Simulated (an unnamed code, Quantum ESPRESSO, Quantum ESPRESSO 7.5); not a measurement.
## Evanescent states of NaF, rock salt type, lattice constant set to 4.767 Å

How good a tunnel barrier is NaF, rock salt type, lattice constant set to 4.767 Å?

Method: plane-wave DFT, LDA, GBRV ultrasoft pseudopotentials (cross-check by the unnamed code with PAW datasets), in Quantum ESPRESSO 7.5.

This is a report of a sequence of runs, with most program output left out.

The structure was built from a prototype and need not be the compound's stable phase.

## Step 1: The structure

Symmetry: Fm-3m, No. 225, cubic system. The conventional cell has a = 4.767 Å, b = 4.767 Å, c = 4.767 Å, α = 90.00°, β = 90.00°, γ = 90.00°. Nearest to Na lie 6 F at 2.38 Å. Nearest to F lie 6 Na at 2.38 Å. Farther neighbours and most contacts between anions are not listed.

## Step 2: Self-consistent run

pwcond needs a cell whose third axis lies along the current and stands perpendicular to the other two.

Contents of scf.in:

```
&control
  prefix = 'scf'
  outdir = './out'
  pseudo_dir = './pseudo'
  calculation = 'scf'
  tprnfor = .true.
/
&system
  ibrav = 0
  nat = 4
  ntyp = 2
  ecutwfc = 40
  ecutrho = 200
  occupations = 'fixed'
  nbnd = 20
/
&electrons
  conv_thr = 1e-09
  mixing_beta = 0.6
  electron_maxstep = 120
/
ATOMIC_SPECIES
  Na  22.9898  na_lda_v1.5.uspp.F.UPF
  F   18.9984  f_lda_v1.4.uspp.F.UPF
CELL_PARAMETERS angstrom
  3.37077802591627 0.00000000000000 0.00000000000000
  0.00000000000000 3.37077802591627 0.00000000000000
  0.00000000000000 0.00000000000000 4.76700000000000
ATOMIC_POSITIONS crystal
  Na  0.000000000000 0.000000000000 0.000000000000
  F   0.500000000000 0.500000000000 0.000000000000
  Na  0.500000000000 0.500000000000 0.500000000000
  F   0.000000000000 0.000000000000 0.500000000000
K_POINTS automatic
  8 8 6 0 0 0
```

Started as:

```
OMP_NUM_THREADS=1 mpirun -n 2 pw.x -nk 2 -in scf.in > scf.out
```

This step gave:

```
free energy                          : -3916.3806 eV
valence top, on the run's zero       : -0.2220 eV
conduction bottom, on the run's zero : 5.301 eV
gap by band count                    : 5.523 eV
```

The run needed 10 iterations to bring the estimated error under 1e-09 Ry.

## Step 3: Complex band structure

ikind = 0 solves one period of the crystal for all kz, real and complex, at each energy and k across. ewind and epsproj trim the two-dimensional plane-wave basis; nz1 sets the subslabs.

Contents of cbs.in:

```
&inputcond
  outdir = './out'
  prefixl = 'scf'
  band_file = 'cbs'
  ikind = 0
  ewind = 4.0
  epsproj = 1e-05
  nz1 = 7
  energy0 = 9.9
  denergy = -0.3
/
4
  0.00000000 0.00000000 1.00000000
  0.50000000 0.00000000 1.00000000
  0.50000000 0.50000000 1.00000000
  0.25000000 0.00000000 1.00000000
41
```

Started as:

```
OMP_NUM_THREADS=1 mpirun -n 2 pwcond.x -in cbs.in > cbs.out
```

This step gave:

```
peak of the smallest κ at the zone centre : 0.494 Å⁻¹
energy of the peak at the zone centre     : 2.4 eV
peak of the smallest κ at (1/2, 0)        : 1.192 Å⁻¹
peak of the smallest κ at (1/4, 0)        : 0.831 Å⁻¹
```

K across = (0, 0) in the cell's reciprocal vectors; values within 0.0025 1/Å of each other count once, columns are sorted by size at each energy, a dash where no further value was kept. The Im kz of the slowest decaying states by energy, zero at the highest filled level of the SCF mesh:

```csv
energy (eV),decay 1 (Å⁻¹),decay 2 (Å⁻¹),decay 3 (Å⁻¹)
-2.10,0.747,1.63,1.96
-1.50,0.587,1.30,1.77
-0.90,0.759,0.92,1.85
-0.30,0.87,1.84,1.86
0.00,0.003,0.03,0.902
0.30,0.269,0.624,0.928
0.90,0.409,0.914,0.964
1.20,0.445,0.977,0.991
1.80,0.484,0.998,1.09
2.40,0.494,1.01,1.16
3.00,0.483,1.02,1.20
3.60,0.451,1.03,1.23
4.20,0.396,1.03,1.25
4.80,0.308,1.03,1.27
5.40,0.133,1.02,1.27
6.00,1.02,1.28,1.32
6.60,1.01,1.25,1.28
6.90,1.01,1.22,1.28
7.50,0.996,1.16,1.27
8.10,0.984,1.09,1.27
8.70,0.972,1.01,1.26
9.30,0.93,0.958,1.25
9.90,0.841,0.943,1.23
```

K across = (0, 0) in the cell's reciprocal vectors. Table of Re kz of states that move upwards by energy, zero at the highest filled level of the SCF mesh:

```csv
energy (eV),channel 1 (Å⁻¹),channel 2 = channel 3 (Å⁻¹)
-2.10,-,-
-1.80,-,-
-1.20,0.104,-
-0.90,0.619,-
-0.30,-0.315,0.423
0.00,-,-
0.30,-,-
0.90,-,-
1.20,-,-
1.50,-,-
2.10,-,-
2.40,-,-
3.00,-,-
3.30,-,-
3.60,-,-
4.20,-,-
4.50,-,-
4.80,-,-
5.40,-,-
5.70,0.161,-
6.30,0.352,-
6.60,0.422,-
6.90,0.485,-
7.50,0.599,-
7.80,0.652,-
8.10,-0.615,-
8.70,-0.517,-
9.00,-0.470,-
9.60,-0.378,-
9.90,-0.333,-
```

K across = (1/2, 0) in the cell's reciprocal vectors; values within 0.0025 1/Å of each other count once, columns are sorted by size at each energy, a dash where no further value was kept. Table of Im kz of the slowest decaying states by energy, zero at the highest filled level of the SCF mesh:

```csv
energy (eV),decay 1 (Å⁻¹),decay 2 (Å⁻¹),decay 3 (Å⁻¹)
-2.10,0.546,1.62,1.94
-1.80,0.412,1.58,1.94
-1.50,0.101,1.53,1.90
-1.20,1.47,1.85,1.95
-0.90,0.2,1.39,1.80
-0.60,0.145,1.25,1.74
-0.30,0.908,1.69,1.96
0.00,0.418,1.14,1.63
0.30,0.616,1.31,1.57
0.60,0.754,1.40,1.50
0.90,0.867,1.44,1.46
1.20,0.962,1.38,1.5
1.50,1.04,1.32,1.53
1.80,1.11,1.27,1.56
2.10,1.16,1.23,1.59
2.40,1.19,1.61,-
2.70,1.17,1.22,1.62
3.00,1.15,1.23,1.64
3.30,1.13,1.25,1.65
3.60,1.11,1.25,1.67
4.20,1.08,1.26,1.69
4.50,1.07,1.25,1.70
4.80,1.06,1.25,1.71
5.10,1.04,1.25,1.73
5.40,1.03,1.24,1.74
5.70,1.01,1.24,1.75
6.00,0.991,1.23,1.76
6.30,0.97,1.23,1.78
6.60,0.946,1.23,1.76
6.90,0.918,1.23,1.73
7.20,0.886,1.24,1.70
7.50,0.847,1.25,1.67
8.10,0.742,1.30,1.57
8.40,0.671,1.40,1.46
8.70,0.581,1.42,1.92
9.00,0.459,1.42,1.90
9.30,0.264,1.42,1.89
9.60,1.41,1.88,2.12
9.90,0.054,1.41,1.86
```

K across = (1/2, 1/2) in the cell's reciprocal vectors; values within 0.0025 1/Å of each other count once, columns are sorted by size at each energy, a dash where no further value was kept. Table of Im kz of the slowest decaying states by energy, zero at the highest filled level of the SCF mesh:

```csv
energy (eV),decay 1 (Å⁻¹),decay 2 (Å⁻¹),decay 3 (Å⁻¹)
-2.10,0.831,0.857,2.34
-1.80,0.715,0.784,2.34
-1.50,0.517,0.725,2.33
-1.20,0.648,2.32,2.40
-0.90,0.533,2.32,2.39
-0.60,0.278,2.31,2.37
-0.30,0.242,0.287,2.3
0.00,0.487,0.517,2.29
0.30,0.615,2.28,-
0.60,0.679,0.701,2.27
0.90,0.723,0.766,2.26
1.20,0.757,0.815,2.25
1.50,0.783,0.856,2.24
1.80,0.803,0.888,2.23
2.10,0.82,0.915,2.22
2.40,0.833,0.938,2.21
2.70,0.843,0.957,2.19
3.00,0.851,0.973,2.17
3.30,0.857,0.986,2.16
3.60,0.861,0.997,2.14
4.20,0.865,1.01,2.11
4.50,0.864,1.02,2.09
4.80,0.863,1.02,2.07
5.10,0.859,1.03,2.05
5.40,0.855,1.03,2.04
5.70,0.849,1.03,2.02
6.00,0.843,1.03,2.00
6.30,0.834,1.03,1.99
6.60,0.825,1.03,1.97
6.90,0.814,1.03,1.95
7.20,0.803,1.03,1.93
7.50,0.789,1.03,1.92
8.10,0.759,1.02,1.88
8.40,0.741,1.02,1.85
8.70,0.721,1.02,1.83
9.00,0.7,1.02,1.80
9.30,0.677,1.02,1.76
9.60,0.651,1.02,1.73
9.90,0.623,1.02,1.69
```

K across = (1/4, 0) in the cell's reciprocal vectors; values within 0.0025 1/Å of each other count once, columns are sorted by size at each energy, a dash where no further value was kept. Im kz of the slowest decaying states against energy, zero at the highest filled level of the SCF mesh:

```csv
energy (eV),decay 1 (Å⁻¹),decay 2 (Å⁻¹),decay 3 (Å⁻¹)
-2.10,0.65,1.63,1.77
-1.80,0.557,1.58,1.64
-1.50,0.418,1.52,1.53
-1.20,0.058,1.42,1.47
-0.90,0.111,1.12,1.32
-0.60,0.792,1.24,1.72
-0.30,0.225,1.17,1.76
0.00,0.315,0.395,1.13
0.30,0.534,0.772,1.10
0.60,0.652,0.936,1.08
0.90,0.731,1.04,1.07
1.20,0.788,1.06,1.11
1.50,0.831,1.06,1.16
1.80,0.774,0.952,1.06
2.10,0.753,1.02,1.06
2.40,0.739,1.06,1.08
2.70,0.727,1.06,1.12
3.00,0.714,1.06,1.15
3.30,0.699,1.06,1.18
3.60,0.682,1.06,1.21
4.20,0.639,1.05,1.25
4.50,0.612,1.05,1.27
4.80,0.581,1.04,1.29
5.10,0.544,1.04,1.31
5.40,0.502,1.04,1.33
5.70,0.452,1.03,1.36
6.00,0.391,1.03,1.38
6.30,0.314,1.02,1.38
6.60,0.202,1.01,1.37
6.90,1.00,1.37,1.4
7.20,0.997,1.36,1.4
7.50,0.988,1.36,1.40
8.10,0.967,1.27,1.35
8.40,0.954,1.23,1.34
8.70,0.94,1.19,1.34
9.00,0.923,1.15,1.34
9.30,0.901,1.10,1.33
9.60,0.874,1.06,1.33
9.90,0.838,1.03,1.32
```

## Step 4: Complex bands with pwcond.x, with nz1 = 1

A sensitivity test on the input.

cbs.w.in is the input of step 3 with these lines changed:

```diff
@@ -3,3 +3,3 @@
   prefixl = 'scf'
-  band_file = 'cbs'
+  band_file = 'cbs.w'
   ikind = 0
@@ -7,3 +7,3 @@
   epsproj = 1e-05
-  nz1 = 7
+  nz1 = 1
   energy0 = 9.9
```

Started as:

```
OMP_NUM_THREADS=1 mpirun -n 2 pwcond.x -in cbs.w.in > cbs.w.out
```

The changed values were drawn from a wide range, not chosen for quality; the comparison shows what they did here together.

Beside the run it was changed from:

```csv
quantity,this run,unchanged run,difference
peak of the smallest κ at the zone centre (Å⁻¹),0.485,0.494,-0.0090
"peak of the smallest κ at (1/2, 0) (Å⁻¹)",1.177,1.192,-0.015
```

The physical values in this table move by up to 1.8 %.

## Step 5: The same in the unnamed code

A second code with its own PAW datasets, on the same atoms.

Level of this step: plane-wave DFT, LDA, unnamed-code PAW (unnamed code).

Contents of input.yaml:

```yaml
crystal:
  lattice:
    - [3.3707780259, 0.0, 0.0]
    - [0.0, 3.3707780259, 0.0]
    - [0.0, 0.0, 4.767]
  atoms:
    - { symbol: Na, position: [0.0, 0.0, 0.0] }
    - { symbol: F, position: [0.5, 0.5, 0.0] }
    - { symbol: Na, position: [0.5, 0.5, 0.5] }
    - { symbol: F, position: [0.0, 0.0, 0.5] }
kpoints:
  mp_grid: { grid: [8, 8, 6] }
hamiltonian:
  xc: lda
scf:
  occupations: { method: fixed }
  convergence: { dr2_threshold: 1.0e-09 }
output:
  transmission:
    leads: [[0, 0]]
    kpoints: [[0, 0], [0.5, 0], [0.5, 0.5], [0.25, 0]]
    e_range: [-2.1, 9.9]
    de: 0.3
```

Started as:

```
dft run input.yaml --threads 2 --pin off --max-ram 4096MiB --backend cpu --events-out ev --progress --plain --runs-dir out
```

Wall time 6.8 s (2 threads); peak memory 0.4 GiB; 8.6 s of CPU time.

This step gave:

| Property | Result |
| --- | --- |
| free energy | -4525.9650 eV |
| gap by band count | 5.554 eV |
| symmetry operations | 32 |
| slowest decay at the grid energy nearest mid-gap | 0.4941 Å⁻¹ |
| peak of the smallest κ at the zone centre | 0.4971 Å⁻¹ |
| peak of the smallest κ at (1/2, 0) | 1.180 Å⁻¹ |
| peak of the smallest κ at (1/4, 0) | 0.8348 Å⁻¹ |
| valence top, on the run's zero | -0.01711 eV |

K across = (0, 0) in the cell's reciprocal vectors; values within 0.0025 1/Å of each other count once, columns are sorted by size at each energy, a dash where no further value was kept. Im kz of the slowest decaying states against energy, zero at the highest filled level of the SCF mesh:

```csv
energy (eV),decay 1 (Å⁻¹),decay 2 (Å⁻¹),decay 3 (Å⁻¹)
-2.10,0.752,-,-
-1.80,0.686,1.46,-
-1.50,0.593,1.29,-
-1.20,0.0674,0.600,1.12
-0.90,0.761,0.920,-
-0.60,0.632,0.829,-
-0.30,0.874,-,-
0.00,0.0169,0.0314,0.906
0.30,0.271,0.628,0.931
0.60,0.358,0.810,0.951
0.90,0.412,0.921,0.968
1.20,0.447,0.981,0.998
1.50,0.471,0.993,1.06
1.80,0.486,1.00,1.10
2.10,0.495,1.01,1.14
2.40,0.497,1.02,1.17
2.70,0.494,1.02,1.19
3.00,0.486,1.03,1.21
3.30,0.473,1.03,1.23
3.60,0.455,1.03,1.24
4.20,0.401,1.03,1.26
4.50,0.363,1.03,1.27
4.80,0.314,1.03,1.28
5.10,0.249,1.03,1.28
5.40,0.148,1.03,1.29
5.70,1.03,1.29,1.35
6.00,1.02,1.29,1.32
6.30,1.02,1.29,-
6.60,1.02,1.26,1.29
6.90,1.01,1.23,1.29
7.20,1.01,1.20,1.29
7.50,1.00,1.16,1.29
8.10,0.990,1.09,1.28
8.40,0.984,1.06,1.28
8.70,0.977,1.02,1.27
9.00,0.970,0.978,1.27
9.30,0.936,0.964,1.26
9.60,0.892,0.956,1.26
9.90,0.847,0.949,1.25
```

K across = (0, 0) in the cell's reciprocal vectors. Table of Re kz of states that move upwards by energy, zero at the highest filled level of the SCF mesh:

```csv
energy (eV),channel 1 (Å⁻¹),channel 2 = channel 3 (Å⁻¹)
-2.10,-,-
-1.50,-,-
-0.90,0.612,-
-0.30,-0.316,0.415
0.00,-,-
0.30,-,-
0.90,-,-
1.20,-,-
1.80,-,-
2.40,-,-
3.00,-,-
3.60,-,-
4.20,-,-
4.80,-,-
5.40,-,-
6.00,0.262,-
6.60,0.416,-
6.90,0.480,-
7.50,0.595,-
8.10,-0.619,-
8.70,-0.520,-
9.30,-0.426,-
9.90,-0.335,-
```

K across = (1/2, 0) in the cell's reciprocal vectors; values within 0.0025 1/Å of each other count once, columns are sorted by size at each energy, a dash where no further value was kept. Im kz of the slowest decaying states against energy, zero at the highest filled level of the SCF mesh:

```csv
energy (eV),decay 1 (Å⁻¹),decay 2 (Å⁻¹),decay 3 (Å⁻¹)
-2.10,0.551,-,-
-1.80,0.419,-,-
-1.20,1.49,-,-
-0.90,0.198,1.41,-
-0.30,0.950,-,-
0.00,0.413,1.16,-
0.30,0.612,1.33,-
0.90,0.861,1.43,1.49
1.20,0.954,1.37,-
1.50,1.03,1.32,-
2.10,1.14,1.23,-
2.40,1.18,1.20,-
3.00,1.15,1.22,-
3.30,1.13,1.23,-
3.60,1.12,1.24,-
4.20,1.09,1.25,-
4.50,1.07,1.24,-
4.80,1.06,1.24,-
5.40,1.03,1.23,-
5.70,1.01,1.23,-
6.30,0.972,1.22,-
6.60,0.947,1.22,-
6.90,0.919,1.22,-
7.50,0.848,1.23,-
7.80,0.801,1.24,-
8.10,0.745,1.27,-
8.70,0.586,1.39,-
9.00,0.467,1.45,-
9.60,1.44,-,-
9.90,1.44,-,-
```

K across = (1/2, 1/2) in the cell's reciprocal vectors; values within 0.0025 1/Å of each other count once, columns are sorted by size at each energy, a dash where no further value was kept. Im kz of the slowest decaying states against energy, zero at the highest filled level of the SCF mesh:

```csv
energy (eV),decay 1 (Å⁻¹),decay 2 (Å⁻¹)
-2.10,0.835,0.861
-1.80,0.720,0.788
-1.50,0.525,0.730
-1.20,0.0543,0.653
-0.90,0.538,-
-0.60,0.288,-
-0.30,0.238,0.286
0.00,0.488,0.519
0.30,0.617,0.619
0.60,0.682,0.704
0.90,0.727,0.769
1.20,0.760,0.819
1.50,0.786,0.860
1.80,0.807,0.893
2.10,0.823,0.920
2.40,0.836,0.943
2.70,0.847,0.962
3.00,0.855,0.978
3.30,0.861,0.992
3.60,0.865,1.00
4.20,0.868,1.02
4.50,0.868,1.03
4.80,0.866,1.03
5.10,0.863,1.04
5.40,0.858,1.04
5.70,0.852,1.04
6.00,0.846,1.04
6.30,0.837,1.04
6.60,0.828,1.04
6.90,0.817,1.04
7.20,0.805,1.04
7.50,0.792,1.04
8.10,0.761,1.03
8.40,0.744,1.03
8.70,0.724,1.03
9.00,0.703,1.03
9.30,0.680,1.03
9.60,0.654,1.03
9.90,0.626,1.04
```

K across = (1/4, 0) in the cell's reciprocal vectors; values within 0.0025 1/Å of each other count once, columns are sorted by size at each energy, a dash where no further value was kept. Im kz of the slowest decaying states against energy, zero at the highest filled level of the SCF mesh:

```csv
energy (eV),decay 1 (Å⁻¹),decay 2 (Å⁻¹),decay 3 (Å⁻¹)
-2.10,0.654,-,-
-1.80,0.562,-,-
-1.50,0.425,-,-
-1.20,0.0944,1.40,1.41
-0.90,0.110,1.11,1.32
-0.60,0.795,1.24,-
-0.30,0.224,1.18,-
0.00,0.313,0.393,1.13
0.30,0.535,0.777,1.10
0.60,0.654,0.943,1.08
0.90,0.733,1.05,1.07
1.20,0.791,1.07,1.12
1.50,0.835,1.07,1.17
1.80,0.778,0.959,1.07
2.10,0.756,1.03,1.06
2.40,0.742,1.06,1.09
2.70,0.730,1.06,1.13
3.00,0.717,1.06,1.17
3.30,0.702,1.06,1.20
3.60,0.685,1.06,1.22
4.20,0.642,1.06,1.27
4.50,0.615,1.05,1.29
4.80,0.584,1.05,1.31
5.10,0.548,1.05,1.33
5.40,0.507,1.04,1.36
5.70,0.457,1.04,1.40
6.00,0.397,1.03,1.39
6.30,0.322,1.02,1.39
6.60,0.214,1.02,1.39
6.90,1.01,1.38,1.42
7.20,1.00,1.38,1.41
7.50,0.992,1.37,1.37
8.10,0.971,1.28,1.36
8.40,0.958,1.24,1.36
8.70,0.943,1.20,1.35
9.00,0.926,1.15,1.35
9.30,0.905,1.11,1.35
9.60,0.877,1.07,1.34
9.90,0.842,1.03,1.34
```

## Step 6: By hand

T falls as exp(−2κd). With κ = 0.489 1/Å, 10 Å of barrier pass exp(−2 × 0.489 × 10) = 5.6e-5 of that channel, interfaces aside.

## Step 7: What came out

```yaml
gap_on_the_scf_mesh: 5.52 eV
smallest_kappa_at_mid_gap_among_the_four_k_points_at_the_zone_centre: 0.489 Å⁻¹
peak_of_the_smallest_kappa_in_the_stop_band_at_the_zone_centre: 0.494 Å⁻¹
peak_of_the_smallest_kappa_in_the_stop_band_at_1_over_2_0: 1.192 Å⁻¹
peak_of_the_smallest_kappa_in_the_stop_band_at_1_over_4_0: 0.831 Å⁻¹
energy_of_the_peak_at_the_zone_centre_over_the_highest_filled_level: 2.40 eV
peak_at_the_zone_centre_by_dft: 0.497 Å⁻¹
```

In words: With a gap of 5.52 eV on the mesh, the smallest κ at mid-gap among the four k points, at the zone centre is 0.489 Å⁻¹ (LDA, GBRV ultrasoft). For a barrier with the Fermi level at mid-gap the slowest state found, at the zone centre, loses a factor of ten in probability every 2.4 Å or so. Stop bands away from the zone centre are mostly wider than the gap, so their peaks can lie above the conduction bottom. At the zone centre pwcond's peak is 0.494 and the unnamed code's 0.497 1/Å, 1 % apart. The cell is the a/√2 one, turned by 45°, with two primitive cells, so X along [001] folds onto kz = 0. A semilocal gap is too small, often by a third to a half and by more in narrow-gap crystals, so real barriers decay faster.

[Logs are printed without paths, hosts, clocks, repeated set-up lines and the standing remarks that a program may print on its own settings, such as how far it seeks lower states.]

[Hosts, paths, dates, database ids (printed as entryN), source tags and the programs' standing remarks are cut or masked in the printed files.]

[Maps of the electrostatic potential energy from the unnamed code leave out the sawtooth potential of an applied field or a dipole correction, so their vacuum need not be flat; planar profiles and work functions include it.]
